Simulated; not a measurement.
# The stack of 2H-MoS2 under 2H-WS2, shifted by a third of the diagonal between two gates

How does the stack of 2H-MoS2 under 2H-WS2, shifted by a third of the diagonal take up charge from its gate?

Calculated with an electronic-structure code; plane-wave DFT, LDA, built-in PAW, in the first sound run; inputs show where later runs differ.

## 1. The starting structure

The cell holds 6 atoms: 4 S, 1 Mo and 1 W. Its edges and angles: a = 3.180 Å, b = 3.180 Å, c = 50.438 Å, α = 90.0°, β = 90.0°, γ = 120.0°. Regions: layer 1: 2H-MoS2, 3 atoms (2 S and 1 Mo); layer 2: 2H-WS2, 3 atoms (2 S and 1 W). Vacuum lies along c.

## 2. Relaxation

The starting cell is a guess, so the in-plane lattice and the atoms are relaxed first, with the slab cut off from its images along the normal.

input.yaml

```yaml
crystal:
  lattice:
    - [3.18, 0.0, 0.0]
    - [-1.59, 2.753960784, 0.0]
    - [0.0, 0.0, 50.4382179688]
  atoms:
    - { symbol: S, position: [0.3333333333, 0.6666666667, 0.4034638974] }
    - { symbol: Mo, position: [0.0, 0.0, 0.4358064133] }
    - { symbol: S, position: [0.3333333333, 0.6666666667, 0.4681489293] }
    - { symbol: S, position: [0.6666666667, 0.3333333333, 0.5276276365] }
    - { symbol: W, position: [0.3333333333, 0.6666666667, 0.5620818696] }
    - { symbol: S, position: [0.6666666667, 0.3333333333, 0.5965361026] }
  periodic: [true, true, false]
kpoints:
  mp_grid: { grid: [12, 12, 1] }
hamiltonian:
  xc: lda
scf:
  occupations: { method: fermi_dirac, width: 0.05 }
  convergence: { dr2_threshold: 1.0e-09 }
relax:
  f_tol: 0.004
  max_steps: 90
  cell: {}
output:
  write_potential: true
  write_density: true
  volumetric_format: npy
```

Command:

```bash
dft run input.yaml --threads 4 --pin off --max-ram 12288MiB --backend cpu --events-out ev --progress --plain --runs-dir out
```

Numbers of over 12 decimals in the logs are rounded to 6 here.

The program printed:

```text
Warning: relax.cell: scf.convergence.dr2_threshold = 1e-9 eV is looser than the 1.54005194372e-10 eV advised for a relaxation that steers and ends on the stress (1e-10 eV for each atom of the cell: 6, times the square of relax.cell.stress_2d_tol = 0.05 N/m over 19.7 Å (the atoms' height at the walk's start and 5 Å past either face), 2.533e-2 GPa, over a crystal's default 0.05). What an SCF threshold leaves in a stress goes as its square root, and in the free energy as the threshold itself, and one threshold admits the most on a small cell: [figures from the program's tests cut] Set scf.convergence.dr2_threshold to 1.54005194372e-10 eV or tighter. [rest of the remark cut]
Engine: dft, aarch64-unknown-linux-gnu
Pseudopotentials: kind: paw
Pseudopotential: S, paw, valence charge 6, recommended cutoff 420 eV (normal), S.paw
Pseudopotential: Mo, paw, valence charge 14, recommended cutoff 420 eV (normal), Mo.paw
Pseudopotential: W, paw, valence charge 14, recommended cutoff 420 eV (normal), W.paw
Functional definition: SPW92
  exchange = slater_x
  correlation = pw_c
Crystal: 6 atoms, lattice volume = 441.718 Å³
Basis set: ecut = 420 eV, 8677 PW (Γ)
Bands: 32, of which v1, the nominal top of the filled ones, is band 26 counted from 1 (25 counted from 0)
Symmetry: 6 space group operations
Space group: P3m1 (ITA 156), of the structure as read, at distance tolerance 7.6e-5 Å
k-points: 19 of 144 (time reversal used)
Non-local potential: S, projectors of the file, l = 0: 2, l = 1: 2, l = 2: 2
Non-local potential: Mo, projectors of the file, l = 0: 3, l = 1: 2, l = 2: 2, l = 3: 1
Non-local potential: W, projectors of the file, l = 0: 3, l = 1: 2, l = 2: 2, l = 3: 1
PAW form: soft (Blöchl's): semilocal exchange-correlation on the pseudo side does not see the compensation charge
PAW frozen core: S, regenerated for the run's functional, and the local potential with it (the file was generated under x = pbe(κ = 0.804, μ = 0.219515), c = pbe(β = 0.066725))
PAW frozen core: Mo, regenerated for the run's functional, and the local potential with it (the file was generated under x = pbe(κ = 0.804, μ = 0.219515), c = pbe(β = 0.066725))
PAW frozen core: W, regenerated for the run's functional, and the local potential with it (the file was generated under x = pbe(κ = 0.804, μ = 0.219515), c = pbe(β = 0.066725))
PAW one-centre angular grid: S, 110 points (default); XC on 64 Gauss nodes
PAW one-centre angular grid: Mo, 590 points (default); XC on 64 Gauss nodes
PAW one-centre angular grid: W, 590 points (default); XC on 64 Gauss nodes
Initial density: superposition of atomic densities (neutral atoms: chi_scale 0, normalization atom), corrected by the library's trained network
Initial wavefunctions: pseudopotential atomic-orbital guess
Functional: x = slater, c = lda
SCF iter   1: F=—  HF=-18455.579319 eV  |F-HF|=—  |Δ(HF+E_count)|=         —  Δρ=4.53e-3  dr2=2.24e-1  ethr=1.77e-3  ⟨swp⟩=15.6  Hψ=4729  notcnv=0
preconditioner: auto → Resta (q_TF=auto, 1.910 Å⁻¹)  ε∞=3.0  [insulator: Δε(μ)=1.167 eV  Ē_g=7.472 eV  σ=0.050 eV  W_gap=1.00  n_scr=30 (ndim 8)  ℏωp=10.6 eV  f_vac=0.732  D(μ)=0.00/eV (n_scr^D=0)  ε∞_Penn≈3.0  vacuum switching on, ρ_ref=4.0e-3 e/Å³]
SCF iter   2: F=—  HF=-18455.590633 eV  |F-HF|=—  |Δ(HF+E_count)|=   1.13e-2  Δρ=3.76e-3  dr2=3.00e-1  ethr=4.30e-4  ⟨swp⟩=4.4  Hψ=1386  notcnv=0  defer=12
SCF iter   3: F=—  HF=-18455.560886 eV  |F-HF|=—  |Δ(HF+E_count)|=   2.97e-2  Δρ=1.73e-3  dr2=7.54e-3  ethr=4.30e-4  ⟨swp⟩=3.4  Hψ=1038  notcnv=0  defer=12
SCF iter   4: F=—  HF=-18455.563004 eV  |F-HF|=—  |Δ(HF+E_count)|=   2.12e-3  Δρ=9.81e-4  dr2=8.91e-3  ethr=1.45e-5  ⟨swp⟩=3.1  Hψ=1369  notcnv=0  defer=12
SCF iter   5: F=—  HF=-18455.562504 eV  |F-HF|=—  |Δ(HF+E_count)|=   4.99e-4  Δρ=1.93e-4  dr2=4.87e-4  ethr=1.45e-5  ⟨swp⟩=2.7  Hψ=870  notcnv=0  defer=10
SCF iter   6: F=—  HF=-18455.562487 eV  |F-HF|=—  |Δ(HF+E_count)|=   1.78e-5  Δρ=7.81e-5  dr2=1.67e-4  ethr=9.36e-7  ⟨swp⟩=3.2  Hψ=1215  notcnv=0  defer=10
SCF iter   7: F=—  HF=-18455.562481 eV  |F-HF|=—  |Δ(HF+E_count)|=   6.05e-6  Δρ=4.71e-5  dr2=5.44e-5  ethr=3.22e-7  ⟨swp⟩=2.9  Hψ=1004  notcnv=0  defer=10
SCF iter   8: F=—  HF=-18455.562474 eV  |F-HF|=—  |Δ(HF+E_count)|=   6.81e-6  Δρ=1.92e-5  dr2=4.64e-6  ethr=1.05e-7  ⟨swp⟩=2.2  Hψ=751  notcnv=0  defer=10
SCF iter   9: F=—  HF=-18455.562344 eV  |F-HF|=—  |Δ(HF+E_count)|=   1.30e-4  Δρ=4.20e-6  dr2=2.44e-7  ethr=8.92e-9  ⟨swp⟩=3.4  Hψ=1264  notcnv=0  defer=10
SCF iter  10: F=—  HF=-18455.562344 eV  |F-HF|=—  |Δ(HF+E_count)|=   1.38e-8  Δρ=3.20e-6  dr2=1.52e-7  ethr=4.68e-10  ⟨swp⟩=3.3  Hψ=1230  notcnv=0  defer=10
SCF iter  11: F=—  HF=-18455.562344 eV  |F-HF|=—  |Δ(HF+E_count)|=   1.65e-8  Δρ=1.00e-6  dr2=7.23e-9  ethr=2.93e-10  ⟨swp⟩=2.7  Hψ=896  notcnv=0  defer=10
SCF iter  12: F=—  HF=-18455.562344 eV  |F-HF|=—  |Δ(HF+E_count)|=   1.16e-9  Δρ=3.83e-7  dr2=2.80e-9  ethr=1.39e-11  ⟨swp⟩=3.5  Hψ=1427  notcnv=0  defer=10
SCF iter  13: F=-18455.562344 eV  HF=-18455.562344 eV  |F-HF|=1.24e-10  |Δ(HF+E_count)|=  5.46e-11  Δρ=1.96e-7  dr2=3.48e-10  ethr=1.92e-12  ⟨swp⟩=11.2  Hψ=5498  notcnv=0
SCF 1 converged in 13 iterations: F = -18455.562344 eV  dr2 = 3.48e-10
  greatest PAW one-centre occupation: 1.000 electrons in one spin orbital (limit 2), on the W atom at site 4 (counted from 0), in its partial waves of l = 0
relax step   1: F+E_penalty+E_count = -18455.56234352 eV  Δ(F+E_penalty+E_count) = +0.000e0 eV  max|allowed force component| = 3.133e0 eV/Å  Δτ_max = 0.0000 Å  P = -15.348 N/m  Ω = 441.718 Å³  fix = [c, alpha, beta]  reactions: c -0.000 N/m  (13 SCF iters, accepted)
Crystal: 6 atoms, lattice volume = 434.839 Å³
Basis set: ecut = 420 eV, 8389 PW (Γ)
Initial density: handed on by an earlier stage of this run
Initial wavefunctions: those handed on with the density
iter 1 solved again at ethr=5.39e-4 eV; its pass at ethr=3.10e-3 eV (dr2=2.80e-1 eV) is discarded
SCF iter   1: F=—  HF=-18456.499321 eV  |F-HF|=—  |Δ(HF+E_count)|=         —  Δρ=6.35e-3  dr2=3.17e-1  ethr=5.39e-4  ⟨swp⟩=2.2  Hψ=5135  notcnv=0
eigensolver tolerance schedule calibrated: the retry pair's looser diagonalisation under-reported the residual by θ = 0.12 (0.15/decade); ethr = c·dr2/N_el runs at the constant in force after the calibration composes with the one it found (an armed cap, an earlier calibration), c = 4.3e-2
preconditioner: auto → Resta (q_TF=auto, 1.915 Å⁻¹)  ε∞=2.8  [insulator: Δε(μ)=1.248 eV  Ē_g=8.058 eV  σ=0.050 eV  W_gap=1.00  n_scr=30 (ndim 8)  ℏωp=10.7 eV  f_vac=0.738  D(μ)=0.00/eV (n_scr^D=0)  ε∞_Penn≈2.8  vacuum switching on, ρ_ref=4.7e-3 e/Å³]
[...]
SCF iter   7: F=—  HF=-18456.460978 eV  |F-HF|=—  |Δ(HF+E_count)|=   9.90e-5  Δρ=1.04e-4  dr2=6.41e-5  ethr=1.65e-6  ⟨swp⟩=3.1  Hψ=1130  notcnv=0  defer=7
SCF iter   8: F=—  HF=-18456.460969 eV  |F-HF|=—  |Δ(HF+E_count)|=   8.91e-6  Δρ=5.62e-5  dr2=1.70e-5  ethr=1.23e-7  ⟨swp⟩=3.6  Hψ=1419  notcnv=0  defer=7
SCF iter   9: F=—  HF=-18456.460971 eV  |F-HF|=—  |Δ(HF+E_count)|=   1.32e-6  Δρ=2.64e-5  dr2=5.46e-6  ethr=3.28e-8  ⟨swp⟩=2.9  Hψ=1067  notcnv=0  defer=7
SCF iter  10: F=—  HF=-18456.460978 eV  |F-HF|=—  |Δ(HF+E_count)|=   7.35e-6  Δρ=5.56e-6  dr2=1.83e-7  ethr=1.05e-8  ⟨swp⟩=3.2  Hψ=1249  notcnv=0  defer=7
SCF iter  11: F=—  HF=-18456.460841 eV  |F-HF|=—  |Δ(HF+E_count)|=   1.37e-4  Δρ=2.24e-6  dr2=4.36e-8  ethr=3.51e-10  ⟨swp⟩=3.6  Hψ=1450  notcnv=0  defer=7
SCF iter  12: F=—  HF=-18456.460842 eV  |F-HF|=—  |Δ(HF+E_count)|=   1.90e-8  Δρ=6.14e-7  dr2=3.89e-9  ethr=8.38e-11  ⟨swp⟩=3.1  Hψ=1203  notcnv=0  defer=7
SCF iter  13: F=—  HF=-18456.460842 eV  |F-HF|=—  |Δ(HF+E_count)|=  7.39e-10  Δρ=2.84e-7  dr2=3.63e-9  ethr=1.92e-12  ⟨swp⟩=14.5  Hψ=5900  notcnv=0
SCF iter  14: F=-18456.460842 eV  HF=-18456.460842 eV  |F-HF|=2.91e-10  |Δ(HF+E_count)|=  1.60e-10  Δρ=1.15e-7  dr2=3.00e-10  ethr=1.92e-12  ⟨swp⟩=10.2  Hψ=4870  notcnv=0
SCF 3 converged in 14 iterations: F = -18456.460842 eV  dr2 = 3.00e-10
relax step   3: F+E_penalty+E_count = -18456.46084152 eV  Δ(F+E_penalty+E_count) = -2.974e-2 eV  max|allowed force component| = 1.069e-1 eV/Å  Δτ_max = 0.1947 Å  P = +2.169 N/m  Ω = 421.483 Å³  energy of the carried Pulay correction = +5.255e-4 eV  fix = [c, alpha, beta]  reactions: c +0.000 N/m  (14 SCF iters, accepted)
[...]
relax step   4: F+E_penalty+E_count = -18456.46858198 eV  Δ(F+E_penalty+E_count) = -7.740e-3 eV  max|allowed force component| = 2.746e-2 eV/Å  Δτ_max = 0.0166 Å  P = -0.096 N/m  Ω = 427.008 Å³  energy of the carried Pulay correction = +3.796e-4 eV  fix = [c, alpha, beta]  reactions: c -0.000 N/m  (11 SCF iters, accepted)
[...]
relax step   5: F+E_penalty+E_count = -18456.46864872 eV  Δ(F+E_penalty+E_count) = -6.674e-5 eV  max|allowed force component| = 3.395e-3 eV/Å  Δτ_max = 0.0028 Å  P = -0.015 N/m  Ω = 426.695 Å³  energy of the carried Pulay correction = +3.878e-4 eV  fix = [c, alpha, beta]  reactions: c -0.000 N/m  (9 SCF iters, accepted)
Initial wavefunctions: pseudopotential atomic-orbital guess (no wavefunctions were taken with the density)
iter 1 solved again at ethr=2.06e-7 eV; its pass at ethr=3.10e-3 eV (dr2=1.07e-4 eV) is discarded
SCF iter   1: F=—  HF=-18456.468374 eV  |F-HF|=—  |Δ(HF+E_count)|=         —  Δρ=1.72e-5  dr2=1.52e-7  ethr=2.06e-7  ⟨swp⟩=6.6  Hψ=8320  notcnv=0
preconditioner: auto → Resta (q_TF=auto, 1.921 Å⁻¹)  ε∞=2.7  [insulator: Δε(μ)=1.248 eV  Ē_g=8.210 eV  σ=0.050 eV  W_gap=1.00  n_scr=30 (ndim 8)  ℏωp=10.8 eV  f_vac=0.744  D(μ)=0.00/eV (n_scr^D=0)  ε∞_Penn≈2.7  vacuum switching on, ρ_ref=4.9e-3 e/Å³]
SCF iter   2: F=—  HF=-18456.468244 eV  |F-HF|=—  |Δ(HF+E_count)|=   1.30e-4  Δρ=8.77e-6  dr2=4.02e-8  ethr=2.92e-10  ⟨swp⟩=5.4  Hψ=2145  notcnv=0
SCF iter   3: F=—  HF=-18456.468244 eV  |F-HF|=—  |Δ(HF+E_count)|=   2.11e-8  Δρ=1.16e-6  dr2=4.76e-8  ethr=7.72e-11  ⟨swp⟩=3.1  Hψ=1206  notcnv=0
SCF iter   4: F=—  HF=-18456.468244 eV  |F-HF|=—  |Δ(HF+E_count)|=   4.19e-9  Δρ=3.91e-7  dr2=1.90e-9  ethr=7.72e-11  ⟨swp⟩=2.8  Hψ=961  notcnv=0
SCF iter   5: F=-18456.468244 eV  HF=-18456.468244 eV  |F-HF|=3.97e-10  |Δ(HF+E_count)|=  2.18e-10  Δρ=2.02e-7  dr2=1.27e-10  ethr=1.92e-12  ⟨swp⟩=17.5  Hψ=6093  notcnv=0
SCF 6 converged in 5 iterations: F = -18456.468244 eV  dr2 = 1.27e-10
relax step   6: F+E_penalty+E_count = -18456.46824403 eV  Δ(F+E_penalty+E_count) = +4.047e-4 eV  max|allowed force component| = 3.365e-3 eV/Å  Δτ_max = 0.0000 Å  P = -0.015 N/m  Ω = 426.695 Å³  fix = [c, alpha, beta]  reactions: c -0.000 N/m  stress off target by 1.54e-2 N/m on what of the cell is left free  SCF on the basis re-selected at this cell (its energy is not comparable with the rows above)  (5 SCF iters)
basis re-selected at this cell: Δ(F+E_penalty+E_count) = +4.047e-4 eV, ΔP = -0.000 N/m vs the last step (what re-selecting the basis moved, of the pressure what is left beyond the Pulay correction that the steps carried, after the strain that the cell walked since its last selection, with what the two solves' SCF thresholds leave and, on support functions, any second-order correction that the steps lacked; it is no m [...]
WARN: The output density's exchange-correlation potential varies sharply where the density is thin. Do not read a vacuum level from v_tot or v_xc, or from such a field of the output density. On a cell that repeats whose density bears no net charge and no dipole along the vacuum's axis use v_es (v_loc + v_h of the components); under efield.dipole_correction with no amplitude use v_es + v_field, which holds any externa [...]
SCF converged after 5 iterations
Free energy (F): -18456.468244 eV
Harris-Foulkes:  -18456.468244 eV  (|F-HF|=3.97e-10)
Internal energy: -18456.468244 eV  (E = F + TS)
E sigma→0 (E₀):  -18456.468244 eV
Entropy (-TS):   -0.000000 eV (-0.000 meV/atom)
Fermi energy:    -4.948840 eV
--- Per-component energies (eV) ---
  E_band       = -1210.870789
  E_kinetic    = 1329.747480
  E_local      = -260394.297267  (includes V_loc(G=0)·N_el)
  E_nonlocal   = 271.687313
  E_hartree    = 129352.709032
  E_xc         = -836.439162
  E_vxc        = -823.629012  (∫ρ·V_xc dr)
  E_paw        = -13674.365895  (= ΣΔE_a)
  E_vpaw       = -299.798165  (= ΣTr[D̂ρ^β])
  E_aug_tail   = -0.000045  (compensation charges beyond the density's cutoff)
  E_ewald      = 125493.121541
  E_core_change = 1.368759  (= ΣΔE_core)
  E_smearing   = -0.000000  (= −TS)
  E_closure    = -0.000000  (closes the sum)
  Σ components = -18456.468244   (vs F -18456.468244, Δ=0.00e0)
--- Forces (eV/Å), atoms counted from 1 ---
  atom   1  S     -0.00000000    -0.00000000     0.00313583
  atom   2  Mo    -0.00000000    -0.00000000     0.00141933
  atom   3  S      0.00000000    -0.00000000    -0.00265261
  atom   4  S      0.00000000    -0.00000000     0.00025645
  atom   5  W     -0.00000000     0.00000000     0.00101720
  atom   6  S      0.00000000    -0.00000000     0.00109670
  max |Σ_I F_I| component: 4.27e-3 eV/Å
--- 2D stress c σ (N/m, compression-positive) ---
       -0.015422       0.000000      -0.000000
       -0.000000      -0.015422       0.000000
       -0.000000       0.000000      -0.000000
  P = ½ c Tr σ = -0.0154 N/m
--- Band table (eV; the first three rows and the last of 19) ---
  k-point 0: bands = [... 22 lower, -7.5658, -7.4850, -6.3952, -5.5269, -3.1985, -3.1985, -2.9682, -2.9682, ... 2 higher]
  k-point 1: bands = [... 22 lower, -7.4820, -7.0730, -6.4044, -5.6826, -3.3237, -3.1933, -3.0817, -3.0750, ... 2 higher]
  k-point 2: bands = [... 22 lower, -7.5166, -7.0023, -6.5457, -6.1922, -3.7720, -3.4967, -3.3487, -3.2708, ... 2 higher]
  k-point 18: bands = [... 22 lower, -8.4363, -8.2482, -6.1090, -6.0167, -4.2791, -4.0226, -3.0997, -2.7917, ... 2 higher]
  the weakly bound empty levels are not read free of the cell's end (no_gap_told)
--- Relaxed structure (5 steps of the walk, 5 accepted, 1 SCFs on fresh bases) ---
  F+E_penalty+E_count = -18456.46824403 eV   max|allowed force component| = 3.365e-3 eV/Å   (the final SCF, on the basis selected at the relaxed cell)
  cell:  # Å, volume = 426.6950 Å³
    - [3.125458, -2.018476635636278e-18, 0]
    - [-1.562729, 2.706726, 0]
    - [0, 0, 50.4382179688]
  atoms:
    - { symbol: S, position: [0.333333, 0.666667, 0.408506] }
    - { symbol: Mo, position: [-8.35936897922749e-18, -2.46716227690889e-17, 0.439263] }
    - { symbol: S, position: [0.333333, 0.666667, 0.470031] }
    - { symbol: S, position: [0.666667, 0.333333, 0.527660] }
    - { symbol: W, position: [0.333333, 0.666667, 0.558636] }
    - { symbol: S, position: [0.666667, 0.333333, 0.589569] }
```

Elapsed: 49 s, on 4 threads of Arm Neoverse V2, shared host; peak memory 0.79 GiB.

The steps of the relaxation:

```csv
step,energy less that of the first step (eV),largest force component (eV/Å),volume (Å³)
1,0.0000,3.1333,441.72
2,-0.8688,0.1108,434.84
3,-0.8985,0.1069,421.48
4,-0.9062,0.0275,427.01
5,-0.9063,0.0034,426.70
6*,-0.9059,0.0034,426.70
```

Relaxation steps marked * repeat the geometry before them on a plane-wave basis chosen anew for their cell, so energy and pressure can jump there.

Forces are held to the 6 operations that the run works with; a distortion that breaks them can't arise in this run.

```csv
cell as run,before,after,change
a (Å),3.180,3.125,-1.7 %
b (Å),3.180,3.125,-1.7 %
```

The atoms that moved most (Å, along periodic axes as changes of fractional coordinates times the final cell, across vacuum about the mean position):

```csv
atom,dx,dy,dz,length
S6,0.000,0.000,-0.351,0.351
S1,0.000,0.000,0.254,0.254
Mo2,0.000,0.000,0.174,0.174
W5,0.000,0.000,-0.174,0.174
S3,0.000,0.000,0.095,0.095
```

Final coordinates:

```xyz
6
Lattice="3.1255 0.0000 0.0000 -1.5627 2.7067 0.0000 0.0000 0.0000 50.4382" Properties=species:S:1:pos:R:3
S     0.0000    1.8045   20.6043
Mo    0.0000    0.0000   22.1556
S     0.0000    1.8045   23.7075
S     1.5627    0.9022   26.6142
W     0.0000    1.8045   28.1766
S     1.5627    0.9022   29.7368
```

The lattice constant a goes from 3.180 to 3.125 Å.

(Part 1 of 4 ends here.)

[Logs are printed without paths, hosts, clocks, repeated set-up lines and the standing remarks that a program may print on its own settings, such as how far it seeks lower states.]

[Hosts, paths, dates, database ids (printed as entryN), source tags and the programs' standing remarks are cut or masked in the printed files.]

[Maps of the electrostatic potential energy from the program leave out the sawtooth potential of an applied field or a dipole correction, so their vacuum need not be flat; planar profiles and work functions include it.]
